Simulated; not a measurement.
# The 1T-SnS2 monolayer between two gates

Wanted: Fermi level and gate voltage of the 1T-SnS2 monolayer as it is charged.

Program: an electronic-structure code. Level of theory: plane-wave DFT, PBE-D3(BJ), built-in PAW. Results are calculated unless marked as measured.

**1. The starting structure**

The cell holds 3 atoms: 2 S and 1 Sn. Its edges and angles: a = 3.700 Å, b = 3.700 Å, c = 34.615 Å, α = 90.0°, β = 90.0°, γ = 120.0°. Vacuum lies along c.

**2. Relaxation**

The starting cell is a guess, so the in-plane lattice and the atoms are relaxed first, with the slab cut off from its images along the normal.

Input file input.yaml:

```yaml
crystal:
  lattice:
    - [3.7, 0.0, 0.0]
    - [-1.85, 3.204293994, 0.0]
    - [0.0, 0.0, 34.6151668408]
  atoms:
    - { symbol: S, position: [0.6666666667, 0.3333333333, 0.4737807585] }
    - { symbol: Sn, position: [0.0, 0.0, 0.5] }
    - { symbol: S, position: [0.3333333333, 0.6666666667, 0.5262192415] }
  periodic: [true, true, false]
kpoints:
  mp_grid: { grid: [12, 12, 1] }
hamiltonian:
  xc: pbe
  dispersion: d3bj
scf:
  occupations: { method: fermi_dirac, width: 0.05 }
  convergence: { dr2_threshold: 1.0e-09 }
relax:
  f_tol: 0.004
  max_steps: 90
  cell: {}
output:
  write_potential: true
  write_density: true
  volumetric_format: npy
```

On the command line:

```sh
$ dft run input.yaml --threads 4 --pin off --max-ram 6144MiB --backend cpu --events-out ev --progress --plain --runs-dir out
```

Numbers of over 12 decimals in the logs are rounded to 6 here.

Log:

```text
Warning: relax.cell: scf.convergence.dr2_threshold = 1e-9 eV is looser than the 2.1490253459e-10 eV advised for a relaxation that steers and ends on the stress (1e-10 eV for each atom of the cell: 3, times the square of relax.cell.stress_2d_tol = 0.05 N/m over 11.8 Å (the atoms' height at the walk's start and 5 Å past either face), 4.232e-2 GPa, over a crystal's default 0.05). What an SCF threshold leaves in a stress goes as its square root, and in the free energy as the threshold itself, and one threshold admits the most on a small cell: [figures from the program's tests cut] Set scf.convergence.dr2_threshold to 2.1490253459e-10 eV or tighter. [rest of the remark cut]
Engine: dft, aarch64-unknown-linux-gnu
Pseudopotentials: kind: paw
Pseudopotential: S, paw, valence charge 6, recommended cutoff 420 eV (normal), S.paw
Pseudopotential: Sn, paw, valence charge 14, recommended cutoff 420 eV (normal), Sn.paw
Functional definition: PBE
  parameter kappa = 0.804
  parameter beta = 0.066725
  exchange = pbe_x(kappa = kappa, mu = beta*pi^2/3)
  correlation = pbe_c(beta = beta)
Crystal: 3 atoms, lattice volume = 410.394 Å³
Basis set: ecut = 420 eV, 8011 PW (Γ), exchange–correlation on 50×50×480 points (8 copies of the dense FFT grid, shifted against one another)
Bands: 17, of which v1, the nominal top of the filled ones, is band 13 counted from 1 (12 counted from 0)
Symmetry: 12 space group operations
Space group: P-3m1 (ITA 164), of the structure as read, at distance tolerance 7.4e-5 Å
k-points: 19 of 144
Non-local potential: S, projectors of the file, l = 0: 2, l = 1: 2, l = 2: 2
Non-local potential: Sn, projectors of the file, l = 0: 2, l = 1: 2, l = 2: 2, l = 3: 2
PAW form: soft (Blöchl's): semilocal exchange-correlation on the pseudo side does not see the compensation charge
PAW one-centre angular grid: S, 110 points (default); XC on 64 Gauss nodes
PAW one-centre angular grid: Sn, 590 points (default); XC on 64 Gauss nodes
Initial density: superposition of atomic densities (neutral atoms: chi_scale 0, normalization atom), corrected by the library's trained network
Initial wavefunctions: pseudopotential atomic-orbital guess
Functional: x = pbe(κ = 0.804, μ = 0.219515), c = pbe(β = 0.066725)
SCF iter   1: F=—  HF=-7826.616414 eV  |F-HF|=—  |Δ(HF+E_count)|=         —  Δρ=1.85e-3  dr2=1.98e-2  ethr=1.77e-3  ⟨swp⟩=16.5  Hψ=3668  notcnv=0
preconditioner: auto → Resta (q_TF=auto, 1.723 Å⁻¹)  ε∞=1.3  [insulator: Δε(μ)=1.723 eV  Ē_g=17.018 eV  σ=0.050 eV  W_gap=1.00  n_scr=18 (ndim 8)  ℏωp=9.3 eV  f_vac=0.825  D(μ)=0.00/eV (n_scr^D=0)  ε∞_Penn≈1.3  vacuum switching on, ρ_ref=2.1e-2 e/Å³]
SCF iter   2: F=—  HF=-7826.608894 eV  |F-HF|=—  |Δ(HF+E_count)|=   7.52e-3  Δρ=6.13e-4  dr2=1.10e-3  ethr=7.63e-5  ⟨swp⟩=4.0  Hψ=1016  notcnv=0
SCF iter   3: F=—  HF=-7826.608817 eV  |F-HF|=—  |Δ(HF+E_count)|=   7.73e-5  Δρ=2.66e-4  dr2=1.81e-4  ethr=4.25e-6  ⟨swp⟩=3.6  Hψ=750  notcnv=0
SCF iter   4: F=—  HF=-7826.609101 eV  |F-HF|=—  |Δ(HF+E_count)|=   2.84e-4  Δρ=3.49e-5  dr2=4.52e-6  ethr=6.96e-7  ⟨swp⟩=3.7  Hψ=690  notcnv=0
SCF iter   5: F=—  HF=-7826.609113 eV  |F-HF|=—  |Δ(HF+E_count)|=   1.18e-5  Δρ=8.24e-6  dr2=2.49e-7  ethr=1.74e-8  ⟨swp⟩=3.6  Hψ=793  notcnv=0
SCF iter   6: F=—  HF=-7826.609137 eV  |F-HF|=—  |Δ(HF+E_count)|=   2.39e-5  Δρ=2.36e-6  dr2=1.15e-8  ethr=9.59e-10  ⟨swp⟩=3.4  Hψ=646  notcnv=0
SCF iter   7: F=-7826.609137 eV  HF=-7826.609137 eV  |F-HF|=2.00e-11  |Δ(HF+E_count)|=   1.19e-8  Δρ=3.81e-7  dr2=7.24e-10  ethr=3.85e-12  ⟨swp⟩=14.4  Hψ=3051  notcnv=0
SCF 1 converged in 7 iterations: F = -7826.609137 eV  dr2 = 7.24e-10
  greatest PAW one-centre occupation: 0.994 electrons in one spin orbital (limit 2), on the Sn atom at site 1 (counted from 0), in its partial waves of l = 2
relax step   1: F+E_penalty+E_count = -7826.60913682 eV  Δ(F+E_penalty+E_count) = +0.000e0 eV  max|allowed force component| = 6.160e0 eV/Å  Δτ_max = 0.0000 Å  P = +24.793 N/m  Ω = 410.394 Å³  fix = [c, alpha, beta]  reactions: c +0.000 N/m  (7 SCF iters, accepted)
Crystal: 3 atoms, lattice volume = 419.090 Å³
Basis set: ecut = 420 eV, 8251 PW (Γ), exchange–correlation on 50×50×480 points (8 copies of the dense FFT grid, shifted against one another)
Initial density: handed on by an earlier stage of this run
Initial wavefunctions: those handed on with the density
iter 1 solved again at ethr=6.40e-4 eV; its pass at ethr=3.10e-3 eV (dr2=1.66e-1 eV) is discarded
SCF iter   1: F=—  HF=-7828.835389 eV  |F-HF|=—  |Δ(HF+E_count)|=         —  Δρ=4.94e-3  dr2=1.64e-1  ethr=6.40e-4  ⟨swp⟩=1.9  Hψ=3187  notcnv=0
preconditioner: auto → Resta (q_TF=auto, 1.717 Å⁻¹)  ε∞=1.3  [insulator: Δε(μ)=1.914 eV  Ē_g=16.539 eV  σ=0.050 eV  W_gap=1.00  n_scr=18 (ndim 8)  ℏωp=9.2 eV  f_vac=0.819  D(μ)=0.00/eV (n_scr^D=0)  ε∞_Penn≈1.3  vacuum switching on, ρ_ref=2.0e-2 e/Å³]
SCF iter   2: F=—  HF=-7828.795931 eV  |F-HF|=—  |Δ(HF+E_count)|=   3.95e-2  Δρ=2.16e-3  dr2=1.24e-2  ethr=6.32e-4  ⟨swp⟩=4.1  Hψ=682  notcnv=0
SCF iter   3: F=—  HF=-7828.794458 eV  |F-HF|=—  |Δ(HF+E_count)|=   1.47e-3  Δρ=1.17e-3  dr2=2.30e-3  ethr=4.76e-5  ⟨swp⟩=2.7  Hψ=616  notcnv=0
SCF iter   4: F=—  HF=-7828.794583 eV  |F-HF|=—  |Δ(HF+E_count)|=   1.25e-4  Δρ=2.40e-4  dr2=1.58e-4  ethr=8.86e-6  ⟨swp⟩=2.3  Hψ=493  notcnv=0
SCF iter   5: F=—  HF=-7828.794573 eV  |F-HF|=—  |Δ(HF+E_count)|=   9.90e-6  Δρ=5.15e-5  dr2=9.85e-6  ethr=6.09e-7  ⟨swp⟩=3.4  Hψ=651  notcnv=0
SCF iter   6: F=—  HF=-7828.794524 eV  |F-HF|=—  |Δ(HF+E_count)|=   4.91e-5  Δρ=2.59e-5  dr2=3.57e-6  ethr=3.79e-8  ⟨swp⟩=3.2  Hψ=708  notcnv=0
SCF iter   7: F=—  HF=-7828.794521 eV  |F-HF|=—  |Δ(HF+E_count)|=   2.79e-6  Δρ=7.15e-6  dr2=2.41e-7  ethr=1.37e-8  ⟨swp⟩=2.9  Hψ=726  notcnv=0
SCF iter   8: F=—  HF=-7828.794547 eV  |F-HF|=—  |Δ(HF+E_count)|=   2.54e-5  Δρ=1.37e-6  dr2=6.71e-9  ethr=9.26e-10  ⟨swp⟩=3.1  Hψ=694  notcnv=0
SCF iter   9: F=-7828.794547 eV  HF=-7828.794547 eV  |F-HF|=5.82e-11  |Δ(HF+E_count)|=   4.08e-9  Δρ=1.40e-7  dr2=1.56e-10  ethr=3.85e-12  ⟨swp⟩=13.7  Hψ=3014  notcnv=0
SCF 2 converged in 9 iterations: F = -7828.794547 eV  dr2 = 1.56e-10
relax step   2: F+E_penalty+E_count = -7828.79454685 eV  Δ(F+E_penalty+E_count) = -2.185e0 eV  max|allowed force component| = 3.769e0 eV/Å  Δτ_max = 0.1936 Å  P = +10.169 N/m  Ω = 419.090 Å³  energy of the carried Pulay correction = -8.673e-4 eV  fix = [c, alpha, beta]  reactions: c +0.000 N/m  (9 SCF iters, accepted)
Crystal: 3 atoms, lattice volume = 418.505 Å³
Basis set: ecut = 420 eV, 8215 PW (Γ), exchange–correlation on 50×50×480 points (8 copies of the dense FFT grid, shifted against one another)
iter 1 solved again at ethr=4.12e-4 eV; its pass at ethr=3.10e-3 eV (dr2=1.07e-1 eV) is discarded
SCF iter   1: F=—  HF=-7829.887754 eV  |F-HF|=—  |Δ(HF+E_count)|=         —  Δρ=4.43e-3  dr2=1.00e-1  ethr=4.12e-4  ⟨swp⟩=2.3  Hψ=3291  notcnv=0
preconditioner: auto → Resta (q_TF=auto, 1.717 Å⁻¹)  ε∞=1.3  [insulator: Δε(μ)=1.810 eV  Ē_g=16.260 eV  σ=0.050 eV  W_gap=1.00  n_scr=18 (ndim 8)  ℏωp=9.3 eV  f_vac=0.809  D(μ)=0.00/eV (n_scr^D=0)  ε∞_Penn≈1.3  vacuum switching on, ρ_ref=1.9e-2 e/Å³]
SCF iter   2: F=—  HF=-7829.865276 eV  |F-HF|=—  |Δ(HF+E_count)|=   2.25e-2  Δρ=2.05e-3  dr2=1.27e-2  ethr=3.85e-4  ⟨swp⟩=3.4  Hψ=642  notcnv=0
SCF iter   3: F=—  HF=-7829.863973 eV  |F-HF|=—  |Δ(HF+E_count)|=   1.30e-3  Δρ=1.00e-3  dr2=2.48e-3  ethr=4.89e-5  ⟨swp⟩=2.3  Hψ=590  notcnv=0
SCF iter   4: F=—  HF=-7829.863892 eV  |F-HF|=—  |Δ(HF+E_count)|=   8.11e-5  Δρ=1.53e-4  dr2=6.70e-5  ethr=9.52e-6  ⟨swp⟩=2.8  Hψ=584  notcnv=0
SCF iter   5: F=—  HF=-7829.863983 eV  |F-HF|=—  |Δ(HF+E_count)|=   9.07e-5  Δρ=3.58e-5  dr2=3.61e-6  ethr=2.58e-7  ⟨swp⟩=3.2  Hψ=669  notcnv=0
SCF iter   6: F=—  HF=-7829.863985 eV  |F-HF|=—  |Δ(HF+E_count)|=   2.58e-6  Δρ=6.58e-6  dr2=1.43e-7  ethr=1.39e-8  ⟨swp⟩=3.4  Hψ=707  notcnv=0
SCF iter   7: F=—  HF=-7829.864010 eV  |F-HF|=—  |Δ(HF+E_count)|=   2.53e-5  Δρ=1.61e-6  dr2=4.93e-9  ethr=5.49e-10  ⟨swp⟩=2.9  Hψ=683  notcnv=0
SCF iter   8: F=-7829.864010 eV  HF=-7829.864010 eV  |F-HF|=1.71e-10  |Δ(HF+E_count)|=   5.57e-9  Δρ=1.43e-7  dr2=7.46e-11  ethr=3.85e-12  ⟨swp⟩=12.7  Hψ=2727  notcnv=0
SCF 3 converged in 8 iterations: F = -7829.864010 eV  dr2 = 7.46e-11
  greatest PAW one-centre occupation: 0.993 electrons in one spin orbital (limit 2), on the Sn atom at site 1 (counted from 0), in its partial waves of l = 2
relax step   3: F+E_penalty+E_count = -7829.86401049 eV  Δ(F+E_penalty+E_count) = -1.069e0 eV  max|allowed force component| = 1.728e0 eV/Å  Δτ_max = 0.1946 Å  P = +2.339 N/m  Ω = 418.505 Å³  energy of the carried Pulay correction = -8.096e-4 eV  fix = [c, alpha, beta]  reactions: c +0.000 N/m  (8 SCF iters, accepted)
[...]
relax step   4: F+E_penalty+E_count = -7830.16216649 eV  Δ(F+E_penalty+E_count) = -2.982e-1 eV  max|allowed force component| = 1.748e-1 eV/Å  Δτ_max = 0.1984 Å  P = -0.725 N/m  Ω = 406.721 Å³  energy of the carried Pulay correction = +3.718e-4 eV  fix = [c, alpha, beta]  reactions: c -0.000 N/m  (9 SCF iters, accepted)
[...]
relax step   5: F+E_penalty+E_count = -7830.16601894 eV  Δ(F+E_penalty+E_count) = -3.852e-3 eV  max|allowed force component| = 2.515e-2 eV/Å  Δτ_max = 0.0123 Å  P = -0.332 N/m  Ω = 405.409 Å³  energy of the carried Pulay correction = +5.054e-4 eV  fix = [c, alpha, beta]  reactions: c -0.000 N/m  (7 SCF iters, accepted)
[...]
relax step   6: F+E_penalty+E_count = -7830.16690456 eV  Δ(F+E_penalty+E_count) = -8.856e-4 eV  max|allowed force component| = 8.077e-3 eV/Å  Δτ_max = 0.0001 Å  P = -0.062 N/m  Ω = 403.483 Å³  energy of the carried Pulay correction = +7.024e-4 eV  fix = [c, alpha, beta]  reactions: c -0.000 N/m  (6 SCF iters, accepted)
[...]
relax step   7: F+E_penalty+E_count = -7830.16702548 eV  Δ(F+E_penalty+E_count) = -1.209e-4 eV  max|allowed force component| = 1.356e-3 eV/Å  Δτ_max = 0.0019 Å  P = -0.005 N/m  Ω = 402.821 Å³  energy of the carried Pulay correction = +7.703e-4 eV  fix = [c, alpha, beta]  reactions: c -0.000 N/m  (6 SCF iters, accepted)
Initial wavefunctions: pseudopotential atomic-orbital guess (no wavefunctions were taken with the density)
iter 1 solved again at ethr=1.37e-6 eV; its pass at ethr=3.10e-3 eV (dr2=3.57e-4 eV) is discarded
SCF iter   1: F=—  HF=-7830.166694 eV  |F-HF|=—  |Δ(HF+E_count)|=         —  Δρ=7.19e-6  dr2=2.83e-8  ethr=1.37e-6  ⟨swp⟩=4.7  Hψ=4557  notcnv=0
eigensolver tolerance schedule: the retry pair's looser diagonalisation over-reported the residual by 12620.69 of it (diagonalisation noise at an unbounded share of the residual, at the tolerance the schedule requests for it); recorded, not acted on — ethr = c·dr2/N_el stays at c = 1.0e-1
preconditioner: auto → Resta (q_TF=auto, 1.728 Å⁻¹)  ε∞=1.3  [insulator: Δε(μ)=1.576 eV  Ē_g=15.962 eV  σ=0.050 eV  W_gap=1.00  n_scr=18 (ndim 8)  ℏωp=9.4 eV  f_vac=0.800  D(μ)=0.00/eV (n_scr^D=0)  ε∞_Penn≈1.3  vacuum switching on, ρ_ref=1.8e-2 e/Å³]
SCF iter   2: F=—  HF=-7830.166710 eV  |F-HF|=—  |Δ(HF+E_count)|=   1.60e-5  Δρ=3.79e-6  dr2=8.92e-9  ethr=1.09e-10  ⟨swp⟩=5.4  Hψ=1219  notcnv=0
SCF iter   3: F=—  HF=-7830.166710 eV  |F-HF|=—  |Δ(HF+E_count)|=   2.78e-8  Δρ=1.35e-6  dr2=6.97e-9  ethr=3.43e-11  ⟨swp⟩=2.6  Hψ=593  notcnv=0
SCF iter   4: F=-7830.166710 eV  HF=-7830.166710 eV  |F-HF|=1.56e-10  |Δ(HF+E_count)|=   2.49e-9  Δρ=4.40e-7  dr2=4.72e-10  ethr=3.85e-12  ⟨swp⟩=13.7  Hψ=3367  notcnv=0
SCF 8 converged in 4 iterations: F = -7830.166710 eV  dr2 = 4.72e-10
relax step   8: F+E_penalty+E_count = -7830.16670956 eV  Δ(F+E_penalty+E_count) = +3.159e-4 eV  max|allowed force component| = 1.144e-3 eV/Å  Δτ_max = 0.0000 Å  P = -0.038 N/m  Ω = 402.821 Å³  fix = [c, alpha, beta]  reactions: c -0.000 N/m  stress off target by 3.80e-2 N/m on what of the cell is left free  SCF on the basis re-selected at this cell (its energy is not comparable with the rows above)  (4 SCF iters)
basis re-selected at this cell: Δ(F+E_penalty+E_count) = +3.159e-4 eV, ΔP = -0.033 N/m vs the last step (what re-selecting the basis moved, of the pressure what is left beyond the Pulay correction that the steps carried, after the strain that the cell walked since its last selection, with what the two solves' SCF thresholds leave and, on support functions, any second-order correction that the steps lacked; it is no m [...]
SCF converged after 4 iterations
Free energy (F): -7830.166710 eV
Harris-Foulkes:  -7830.166710 eV  (|F-HF|=1.56e-10)
Internal energy: -7830.166710 eV  (E = F + TS)
E sigma→0 (E₀):  -7830.166710 eV
Entropy (-TS):   -0.000000 eV (-0.000 meV/atom)
Fermi energy:    -5.950947 eV
--- Per-component energies (eV) ---
  E_band       = -458.834756
  E_kinetic    = 399.920419
  E_local      = -39753.374245  (includes V_loc(G=0)·N_el)
  E_nonlocal   = 26.941825
  E_hartree    = 19755.468060
  E_xc         = -574.351740
  E_vxc        = -268.248072  (∫ρ·V_xc dr)
  E_paw        = -5343.277477  (= ΣΔE_a)
  E_vpaw       = -375.012256  (= ΣTr[D̂ρ^β])
  E_aug_tail   = 0.000003  (compensation charges beyond the density's cutoff)
  E_ewald      = 17659.201710
  E_disp       = -0.695263  (pairwise vdW)
  E_smearing   = -0.000000  (= −TS)
  E_closure    = 0.000000  (closes the sum)
  Σ components = -7830.166710   (vs F -7830.166710, Δ=0.00e0)
--- Forces (eV/Å), atoms counted from 1 ---
  atom   1  S     -0.00000000     0.00000000     0.00114367
  atom   2  Sn     0.00000000    -0.00000000     0.00000000
  atom   3  S      0.00000000    -0.00000000    -0.00114367
  max |Σ_I F_I| component: 3.70e-17 eV/Å
--- 2D stress c σ (N/m, compression-positive) ---
       -0.038047       0.000000      -0.000000
       -0.000000      -0.038047      -0.000000
       -0.000000      -0.000000      -0.000000
  P = ½ c Tr σ = -0.0380 N/m
--- Band table (eV; the first three rows and the last of 19) ---
  k-point 0: bands = [... 9 lower, -7.2350, -7.2350, -6.8581, -6.8581, -4.3387, -2.9092, -1.3063, -1.3063]
  k-point 1: bands = [... 9 lower, -7.5832, -7.4614, -7.1537, -6.7894, -4.0411, -2.5095, -1.4563, -1.1356]
  k-point 2: bands = [... 9 lower, -7.8805, -7.8345, -7.4956, -6.7720, -3.8193, -2.0736, -1.1095, -0.7321]
  k-point 18: bands = [... 9 lower, -10.2980, -9.8903, -7.4165, -7.4165, -4.1081, -0.6434, -0.6434, 0.7752]
  the weakly bound empty levels are not read free of the cell's end (no_gap_told)
--- Relaxed structure (7 steps of the walk, 7 accepted, 1 SCFs on fresh bases) ---
  F+E_penalty+E_count = -7830.16670956 eV   max|allowed force component| = 1.144e-3 eV/Å   (the final SCF, on the basis selected at the relaxed cell)
  cell:  # Å, volume = 402.8211 Å³
    - [3.665706, 0, 0]
    - [-1.832853, 3.174594, 0]
    - [0, 0, 34.6151668408]
  atoms:
    - { symbol: S, position: [0.666667, 0.333333, 0.457135] }
    - { symbol: Sn, position: [0, 0, 0.5] }
    - { symbol: S, position: [0.333333, 0.666667, 0.542865] }
```

Run time: 17 s. Hardware: 4 threads of Arm Neoverse V2, shared host; peak memory 0.69 GiB.

Step by step:

| step | energy less that of the first step (eV) | largest force component (eV/Å) | volume (Å³) |
| --- | --- | --- | --- |
| 1 | 0.0000 | 6.1597 | 410.39 |
| 2 | -2.1854 | 3.7687 | 419.09 |
| 3 | -3.2549 | 1.7285 | 418.51 |
| 4 | -3.5530 | 0.1748 | 406.72 |
| 5 | -3.5569 | 0.0251 | 405.41 |
| 6 | -3.5578 | 0.0081 | 403.48 |
| 7 | -3.5579 | 0.0014 | 402.82 |
| 8* | -3.5576 | 0.0011 | 402.82 |

Relaxation steps marked * repeat the geometry before them on a plane-wave basis chosen anew for their cell, so energy and pressure can jump there.

Forces are held to the 12 operations that the run works with; a distortion that breaks them can't arise in this run.

| cell as run | before | after | change |
| --- | --- | --- | --- |
| a (Å) | 3.700 | 3.666 | -0.9 % |
| b (Å) | 3.700 | 3.666 | -0.9 % |

The atoms that moved most (Å, along periodic axes as changes of fractional coordinates times the final cell, across vacuum about the mean position):

| atom | dx | dy | dz | length |
| --- | --- | --- | --- | --- |
| S1 | 0.000 | 0.000 | -0.576 | 0.576 |
| S3 | 0.000 | 0.000 | 0.576 | 0.576 |

Final coordinates:

```xyz
3
Lattice="3.6657 0.0000 0.0000 -1.8329 3.1746 0.0000 0.0000 0.0000 34.6152" Properties=species:S:1:pos:R:3
S     1.8329    1.0582   15.8238
Sn    0.0000    0.0000   17.3076
S     0.0000    2.1164   18.7914
```

The lattice constant a goes from 3.700 to 3.666 Å.

(Continued in part 2 of 3.)

[Logs are printed without paths, hosts, clocks, repeated set-up lines and the standing remarks that a program may print on its own settings, such as how far it seeks lower states.]

[Hosts, paths, dates, database ids (printed as entryN), source tags and the programs' standing remarks are cut or masked in the printed files.]

[Maps of the electrostatic potential energy from the program leave out the sawtooth potential of an applied field or a dipole correction, so their vacuum need not be flat; planar profiles and work functions include it.]
